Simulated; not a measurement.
# Minibands of GeI2/CdI2 superlattices, part 3 of 4

Wanted: band edges and complex bands along the stacking of GeI2/CdI2. The crystals are GeI2 1T layers and CdI2 1T layers, on a common net of side 4.28 Å (+0.7 % and +0.0 % against typed lattice constants near PBE's). Layer spacings come from each crystal relaxed along the normal on that net, and the joins take the mean spacing. The stacks are then relaxed. The first steps treat the bulk crystals alone.

PBE+D3(BJ) DFT, plane waves, PAW files (the session's first sound run).

So far, gap on the k-mesh (eV): step 3 (band edges, strain 0.0071, crystal GeI2 1T layers) 1.91; step 5 (band edges, strain 0, crystal CdI2 1T layers) 2.38.

## 8. Minibands and complex bands along the stacking, atomic layers of each crystal 3×3, gap between the searched band edges 1.92636 eV

This step: PBE DFT, plane waves, PAW files; complex bands by layer matching along the plane's normal.

The whole cell is now the period, so open channels are minibands and Im kz is the decay through the stack.

The input, input.yaml:

```yaml
crystal:
  lattice:
    - [4.28, 0.0, 0.0]
    - [-2.14, 3.7065887282, 0.0]
    - [0.0, 0.0, 13.5313129775]
  atoms:
    - { symbol: I, position: [0.3333333333, 0.6666666667, 0.0] }
    - { symbol: Ge, position: [0.0, 0.0, 0.1274787346] }
    - { symbol: I, position: [0.6666666667, 0.3333333333, 0.2549574692] }
    - { symbol: I, position: [0.3333333333, 0.6666666667, 0.5008098661] }
    - { symbol: Cd, position: [0.0, 0.0, 0.6274787346] }
    - { symbol: I, position: [0.6666666667, 0.3333333333, 0.7541476031] }
kpoints:
  mp_grid: { grid: [8, 8, 2] }
scf:
  occupations: { method: fixed }
  max_iter: 120
hamiltonian:
  xc: pbe
output:
  eigenvalues: true
  transmission:
    leads: [[0, 0]]
    kpoints: [[0.0, 0.0], [0.0, -0.5]]
    e_range: [-1.5, 3.43]
    de: 0.07
```

Run with:

```
$ dft run input.yaml --threads 4 --pin off --max-ram 10240MiB --backend cpu --events-out ev --progress --plain --runs-dir out
```

Numbers of over 12 decimals in the logs are rounded to 6 here.

Output:

```text
[...]
Crystal: 6 atoms, lattice volume = 214.663 Å³
Basis set: ecut = 420 eV, 4191 PW (Γ)
Bands: 62, of which v1, the nominal top of the filled ones, is band 51 counted from 1 (50 counted from 0)
Symmetry: 12 space group operations
[...]
k-points: 20 of 128
[...]
SCF iter   1: F=—  HF=-42603.796369 eV  |F-HF|=—  |Δ(HF+E_count)|=         —  Δρ=7.14e-4  dr2=4.06e-3  ethr=1.77e-3  ⟨swp⟩=5.0  Hψ=3948  notcnv=0  defer=152
[...]
SCF iter   8: F=-42603.796393 eV  HF=-42603.796393 eV  |F-HF|=1.82e-9  |Δ(HF+E_count)|=   1.30e-8  Δρ=1.54e-6  dr2=8.63e-9  ethr=9.80e-11  ⟨swp⟩=14.6  Hψ=5688  notcnv=0
SCF 1 converged in 8 iterations: F = -42603.796393 eV  dr2 = 8.63e-9
[...]
transmission: 17 of 34 steps passed
transmission: 34 of 34 steps passed
SCF converged after 8 iterations
Free energy (F): -42603.796393 eV
[...]
Internal energy: -42603.796393 eV  (E = F + TS)
E sigma→0 (E₀):  -42603.796393 eV
Fermi energy:    6.059659 eV
[...]
--- Band table (eV; the first three rows and the last of 20) ---
  k-point 0: bands = [... 47 lower, 5.4772, 5.4780, 5.5735, 5.5735, 8.1458, 8.6916, 8.7431, 8.7431, ... 7 higher]
  k-point 1: bands = [... 47 lower, 5.3196, 5.5628, 5.5628, 5.9318, 8.0108, 8.7452, 8.7452, 8.8249, ... 7 higher]
  k-point 2: bands = [... 47 lower, 5.2669, 5.5330, 5.5715, 6.0053, 8.4200, 8.8129, 8.9369, 9.1861, ... 7 higher]
  k-point 19: bands = [... 47 lower, 4.7197, 4.9799, 5.1443, 5.8015, 8.6175, 9.5759, 9.8361, 10.0759, ... 7 higher]
--- Transmission ---
  basis      : 139 plane waves across, 17 finite elements along
  points     : 2, as listed
  energies   : 71 from -1.500000 to 3.400000 eV about the Fermi level, 0.070000 eV apart; the leads are filled to 0.967294 eV, and channels, transmission and decay are at 0.950000 eV
  crystal 0  : I4Ge1Cd1, at the sites [0, 0], period 13.5313 Å: whole cells are its period
    offset         : up to 0.0000 Å between an atom of the period and one for which it stands
    channels       : 0.000000e0 a spin
    conductance    : none, the energies end too early or step too widely for 300 K: set another output.transmission.e_range or a lower de, or, where they end at an eighth of basis.ecutwfc, a higher one
    slowest decay  : 0.2470 /Å at (0.0000, -0.5000)
```

Run time: 10 s. Hardware: 4 threads of Arm Neoverse V2, shared host; peak memory 0.81 GiB.

This step gave:

```
decay constant at the filling level, zone centre          : 0.2541 Å⁻¹
decay constant at the filling level, slowest listed point : 0.247 Å⁻¹
```

Lower lead, k parallel (0, 0); values up to 1.332 1/Å, a degenerate pair printed once or twice; energies at which all values exceed this have no row. Im kz of the slowest decaying states against energy, zero at the highest filled level on the SCF mesh:

```
energy (eV)  decay 1 (Å⁻¹)  decay 2 (Å⁻¹)  decay 3 (Å⁻¹)  decay 4 (Å⁻¹)
    -1.5000         0.0282          0.658           1.16           1.18
    -1.2200          0.361           1.15           1.17           1.26
    -1.0100          0.220           1.14           1.16           1.24
    -0.7300         0.0905           1.11           1.15           1.21
    -0.5200          0.162           1.10           1.14           1.19
    -0.2400          0.407           1.08           1.13           1.16
    -0.0300         0.0988          0.482           1.07           1.12
     0.2500          0.184          0.539           1.06           1.09
     0.5300          0.227          0.570           1.04           1.08
     0.7400          0.246          0.583          0.997           1.07
     1.0200          0.255          0.591          0.936           1.06
     1.2300          0.249          0.590          0.895           1.04
     1.5100          0.222          0.582          0.846           1.02
     1.7200          0.178          0.570          0.814           1.01
     2.0000          0.544          0.775          0.987           1.11
     2.2800          0.118          0.502          0.738          0.965
     2.4900          0.110          0.443          0.711          0.949
     2.7700         0.0302          0.373          0.674          0.926
     2.9800          0.177          0.456          0.645          0.909
     3.2600          0.240          0.491          0.603          0.885
```

Lower lead, k parallel (0, -0.5); values up to 1.332 1/Å, a degenerate pair printed once or twice; energies at which all values exceed this have no row. The Im kz of the slowest decaying states by energy, zero at the highest filled level on the SCF mesh:

```
energy (eV)  decay 1 (Å⁻¹)  decay 2 (Å⁻¹)  decay 3 (Å⁻¹)  decay 4 (Å⁻¹)
    -1.5000         0.0844          0.190           1.12              -
    -1.2200         0.0712          0.123           1.08              -
    -1.0100         0.0748          0.112           1.05              -
    -0.7300         0.0930          0.167           1.01              -
    -0.5200          0.169          0.203          0.984              -
    -0.2400          0.154          0.234          0.288          0.949
    -0.0300          0.198          0.248          0.335          0.923
     0.2500          0.235          0.259          0.376          0.888
     0.5300          0.260          0.260          0.403          0.854
     0.7400          0.256          0.272          0.417          0.828
     1.0200          0.243          0.284          0.429          0.792
     1.2300          0.226          0.289          0.434          0.766
     1.5100          0.192          0.291          0.436          0.729
     1.7200          0.147          0.289          0.434          0.701
     2.0000          0.281          0.427          0.663              -
     2.2800          0.104          0.267          0.416          0.624
     2.4900          0.132          0.250          0.403          0.594
     2.7700          0.115          0.217          0.379          0.552
     2.9800          0.190          0.354          0.520              -
     3.2600          0.156          0.173          0.300          0.479
```

At the listed wavevectors the last open channel is at -0.17 eV and the next at +2.00 eV on the grid. At +0.95 eV, the grid energy nearest the filling level (the middle of the gap on the SCF mesh), the slowest state at the listed wavevectors decays with κ = 0.247 Å⁻¹, its amplitude falling by e over 4.0 Å.

## 9. Relaxing the interfaces, stack GeI2 9 / CdI2 9, atomic layers of each crystal 9×9

This step: PBE+D3(BJ) DFT, plane waves, PAW files.

System of this step: GeI2 (9) / CdI2 (9). The cell holds 18 atoms: 12 I, 3 Ge and 3 Cd. Cell: a = 4.280 Å, b = 4.280 Å, c = 40.594 Å, α = 90.0°, β = 90.0°, γ = 120.0°. Regions: 0: GeI2, 9 atoms (6 I and 3 Ge); 1: CdI2, 9 atoms (6 I and 3 Cd). The structure's axis is c.

The stack is relaxed at a fixed cell, since the spacings at the joins were only estimated. The total length stays as laid.

The input, input.yaml:

```yaml
crystal:
  lattice:
    - [4.28, 0.0, 0.0]
    - [-2.14, 3.7065887282, 0.0]
    - [0.0, 0.0, 40.5939389325]
  atoms:
    - { symbol: I, position: [0.3333333333, 0.6666666667, 0.0] }
    - { symbol: Ge, position: [0.0, 0.0, 0.0424929115] }
    - { symbol: I, position: [0.6666666667, 0.3333333333, 0.0849858231] }
    - { symbol: I, position: [0.3333333333, 0.6666666667, 0.1666078221] }
    - { symbol: Ge, position: [0.0, 0.0, 0.2091007337] }
    - { symbol: I, position: [0.6666666667, 0.3333333333, 0.2515936452] }
    - { symbol: I, position: [0.3333333333, 0.6666666667, 0.3332156442] }
    - { symbol: Ge, position: [0.0, 0.0, 0.3757085558] }
    - { symbol: I, position: [0.6666666667, 0.3333333333, 0.4182014673] }
    - { symbol: I, position: [0.3333333333, 0.6666666667, 0.5001522663] }
    - { symbol: Cd, position: [0.0, 0.0, 0.5423752224] }
    - { symbol: I, position: [0.6666666667, 0.3333333333, 0.5845981786] }
    - { symbol: I, position: [0.3333333333, 0.6666666667, 0.6668777775] }
    - { symbol: Cd, position: [0.0, 0.0, 0.7091007337] }
    - { symbol: I, position: [0.6666666667, 0.3333333333, 0.7513236898] }
    - { symbol: I, position: [0.3333333333, 0.6666666667, 0.8336032887] }
    - { symbol: Cd, position: [0.0, 0.0, 0.8758262449] }
    - { symbol: I, position: [0.6666666667, 0.3333333333, 0.918049201] }
kpoints:
  mp_grid: { grid: [8, 8, 2] }
scf:
  occupations: { method: fixed }
  max_iter: 120
hamiltonian:
  xc: pbe
  dispersion: d3bj
output:
  eigenvalues: false
  forces: true
relax:
  f_tol: 0.02
  max_steps: 40
```

Output:

```text
[...]
Crystal: 18 atoms, lattice volume = 643.990 Å³
Basis set: ecut = 420 eV, 12549 PW (Γ), exchange–correlation on 60×60×576 points (8 copies of the dense FFT grid, shifted against one another)
Bands: 184, of which v1, the nominal top of the filled ones, is band 153 counted from 1 (152 counted from 0)
Symmetry: 12 space group operations
[...]
k-points: 20 of 128
[...]
SCF iter   1: F=—  HF=-127817.054942 eV  |F-HF|=—  |Δ(HF+E_count)|=         —  Δρ=6.76e-4  dr2=1.62e-2  ethr=1.77e-3  ⟨swp⟩=5.0  Hψ=10721  notcnv=0  defer=558
[...]
SCF iter   6: F=-127817.056570 eV  HF=-127817.056569 eV  |F-HF|=8.04e-7  |Δ(HF+E_count)|=   1.17e-5  Δρ=1.33e-5  dr2=2.14e-6  ethr=3.27e-9  ⟨swp⟩=4.0  Hψ=11141  notcnv=0
SCF 1 converged in 6 iterations: F = -127817.056570 eV  dr2 = 2.14e-6
[...]
relax step   1: F+E_penalty+E_count = -127817.05656955 eV  Δ(F+E_penalty+E_count) = +0.000e0 eV  max|allowed force component| = 7.352e-3 eV/Å  Δτ_max = 0.0000 Å  (6 SCF iters, dr2 threshold 1.00e-5 eV, accepted)
[...]
SCF iter   4: F=-127817.056570 eV  HF=-127817.056570 eV  |F-HF|=3.42e-8  |Δ(HF+E_count)|=   1.25e-7  Δρ=1.29e-6  dr2=7.12e-8  ethr=3.27e-11  ⟨swp⟩=4.0  Hψ=11101  notcnv=0
SCF 2 converged in 4 iterations: F = -127817.056570 eV  dr2 = 7.12e-8
relax step   2: F+E_penalty+E_count = -127817.05657035 eV  Δ(F+E_penalty+E_count) = -8.019e-7 eV  max|allowed force component| = 7.436e-3 eV/Å  Δτ_max = 0.0000 Å  (4 SCF iters, accepted)
SCF converged after 4 iterations
Free energy (F): -127817.056570 eV
[...]
Internal energy: -127817.056570 eV  (E = F + TS)
E sigma→0 (E₀):  -127817.056570 eV
Fermi energy:    6.090339 eV
[...]
--- Forces (eV/Å), atoms counted from 1 ---
  atom   1  I      0.00000000     0.00000000     0.00743609
  atom   2  Ge     0.00000000     0.00000000    -0.00341202
  atom   3  I     -0.00000000     0.00000000    -0.00273470
  atom   4  I     -0.00000000     0.00000000     0.00368324
  atom   5  Ge     0.00000000     0.00000000     0.00000000
  atom   6  I     -0.00000000     0.00000000    -0.00368324
  atom   7  I     -0.00000000     0.00000000     0.00273470
  atom   8  Ge     0.00000000    -0.00000000     0.00341202
  atom   9  I      0.00000000     0.00000000    -0.00743609
  atom  10  I      0.00000000     0.00000000     0.00282240
  atom  11  Cd     0.00000000     0.00000000     0.00251840
  atom  12  I     -0.00000000     0.00000000    -0.00607844
  atom  13  I     -0.00000000     0.00000000     0.00710086
  atom  14  Cd     0.00000000     0.00000000     0.00000000
  atom  15  I      0.00000000     0.00000000    -0.00710086
  atom  16  I     -0.00000000     0.00000000     0.00607844
  atom  17  Cd     0.00000000     0.00000000    -0.00251840
  atom  18  I     -0.00000000     0.00000000    -0.00282240
  max |Σ_I F_I| component: 1.38e-17 eV/Å
--- Relaxed structure (2 steps of the walk, 2 accepted, 0 SCFs on fresh bases) ---
  F+E_penalty+E_count = -127817.05657035 eV   max|allowed force component| = 7.436e-3 eV/Å
  atoms:
    - { symbol: I, position: [0.333333, 0.666667, 5.555545028642268e-12] }
    - { symbol: Ge, position: [0.0, 0.0, 0.042493] }
    - { symbol: I, position: [0.666667, 0.333333, 0.084986] }
    - { symbol: I, position: [0.333333, 0.666667, 0.166608] }
    - { symbol: Ge, position: [0.0, 0.0, 0.209101] }
    - { symbol: I, position: [0.666667, 0.333333, 0.251594] }
    - { symbol: I, position: [0.333333, 0.666667, 0.333216] }
    - { symbol: Ge, position: [0.0, 0.0, 0.375709] }
    - { symbol: I, position: [0.666667, 0.333333, 0.418201] }
    - { symbol: I, position: [0.333333, 0.666667, 0.500152] }
    - { symbol: Cd, position: [0.0, 0.0, 0.542375] }
    - { symbol: I, position: [0.666667, 0.333333, 0.584598] }
    - { symbol: I, position: [0.333333, 0.666667, 0.666878] }
    - { symbol: Cd, position: [0.0, 0.0, 0.709101] }
    - { symbol: I, position: [0.666667, 0.333333, 0.751324] }
    - { symbol: I, position: [0.333333, 0.666667, 0.833603] }
    - { symbol: Cd, position: [0.0, 0.0, 0.875826] }
    - { symbol: I, position: [0.666667, 0.333333, 0.918049] }
[...]
```

The job ended after 39 s (4 threads; peak memory 3.3 GiB).

No atom moved by 0.005 Å in the relaxation.

Numbers from this step:

```yaml
free_energy: -127817.0566 eV
fermi_energy: 6.090 eV
```

The largest force component on a free atom ends at 0.0074 eV/Å.

## 10. Band edges of the superlattice, atomic layers of each crystal 9×9

This step: PBE DFT, plane waves, PAW files.

Another period, with its own band edges.

input.yaml, as its differences from that of step 9:

```diff
@@ -26,2 +26,3 @@
   mp_grid: { grid: [8, 8, 2] }
+  band_path: { path: [VBM, CBM], npoints: 24 }
 scf:
@@ -31,8 +32,6 @@
   xc: pbe
-  dispersion: d3bj
 output:
-  eigenvalues: false
-  forces: true
-relax:
-  f_tol: 0.02
-  max_steps: 40
+  eigenvalues: true
+  write_potential: true
+  write_density: true
+  volumetric_format: npy
```

Output:

```text
[...]
Crystal: 18 atoms, lattice volume = 643.990 Å³
Basis set: ecut = 420 eV, 12549 PW (Γ)
Bands: 184, of which v1, the nominal top of the filled ones, is band 153 counted from 1 (152 counted from 0)
Symmetry: 12 space group operations
[...]
k-points: 20 of 128
[...]
SCF iter   1: F=—  HF=-127811.388299 eV  |F-HF|=—  |Δ(HF+E_count)|=         —  Δρ=6.77e-4  dr2=1.63e-2  ethr=1.77e-3  ⟨swp⟩=5.0  Hψ=11211  notcnv=0  defer=561
[...]
SCF iter   8: F=-127811.389230 eV  HF=-127811.389230 eV  |F-HF|=6.59e-9  |Δ(HF+E_count)|=   2.54e-7  Δρ=2.26e-6  dr2=3.28e-8  ethr=3.27e-11  ⟨swp⟩=15.4  Hψ=20317  notcnv=0
SCF 1 converged in 8 iterations: F = -127811.389230 eV  dr2 = 3.28e-8
[...]
SCF converged after 8 iterations
Free energy (F): -127811.389230 eV
[...]
Internal energy: -127811.389230 eV  (E = F + TS)
E sigma→0 (E₀):  -127811.389230 eV
Fermi energy:    6.090465 eV
[...]
--- Band table (eV; the first three rows and the last of 20) ---
  k-point 0: bands = [... 149 lower, 5.6279, 5.6279, 5.8329, 6.0167, 8.0317, 8.0712, 8.2160, 8.3334, ... 27 higher]
  k-point 1: bands = [... 149 lower, 5.6279, 5.6361, 5.7857, 6.0253, 8.0158, 8.1059, 8.1870, 8.3446, ... 27 higher]
  k-point 2: bands = [... 149 lower, 5.6504, 5.9418, 6.0167, 6.0905, 8.3880, 8.4695, 8.6005, 8.7553, ... 27 higher]
  k-point 19: bands = [... 149 lower, 5.4194, 5.5719, 5.7681, 5.9386, 8.4338, 8.6469, 8.8797, 9.2861, ... 27 higher]
```

Wall time 5.7 min (4 threads); peak memory 3.4 GiB.

Numbers from this step:

| Quantity | Value |
| --- | --- |
| free energy | -127811.3892 eV |
| gap on the k-mesh | 1.925 eV |
| gap on path | 1.915 eV, by band count; negative where bands overlap |
| edge places on path | 0, 0.2931 1/A along the path |

Electronic bands along the path, in eV, zero at the Fermi level (highest filled level under fixed occupations); v1 is the highest filled band, c1 the lowest empty one:

```
  point     v4     v3     v2     v1    c1    c2    c3    c4
    VBM  -0.44  -0.18  -0.08   0.01  2.35  2.48  2.65  2.79
halfway  -0.45  -0.29  -0.12  -0.01  2.18  2.25  2.32  2.46
    CBM  -0.46  -0.45  -0.30  -0.07  1.93  2.02  2.10  2.25
```

The searched edges give 1.91 eV, against 1.93 eV on the mesh.

(Part 3 of 4 ends here.)

[Logs are printed without paths, hosts, clocks, repeated set-up lines and the standing remarks that a program may print on its own settings, such as how far it seeks lower states.]

[Hosts, paths, dates, database ids (printed as entryN), source tags and the programs' standing remarks are cut or masked in the printed files.]
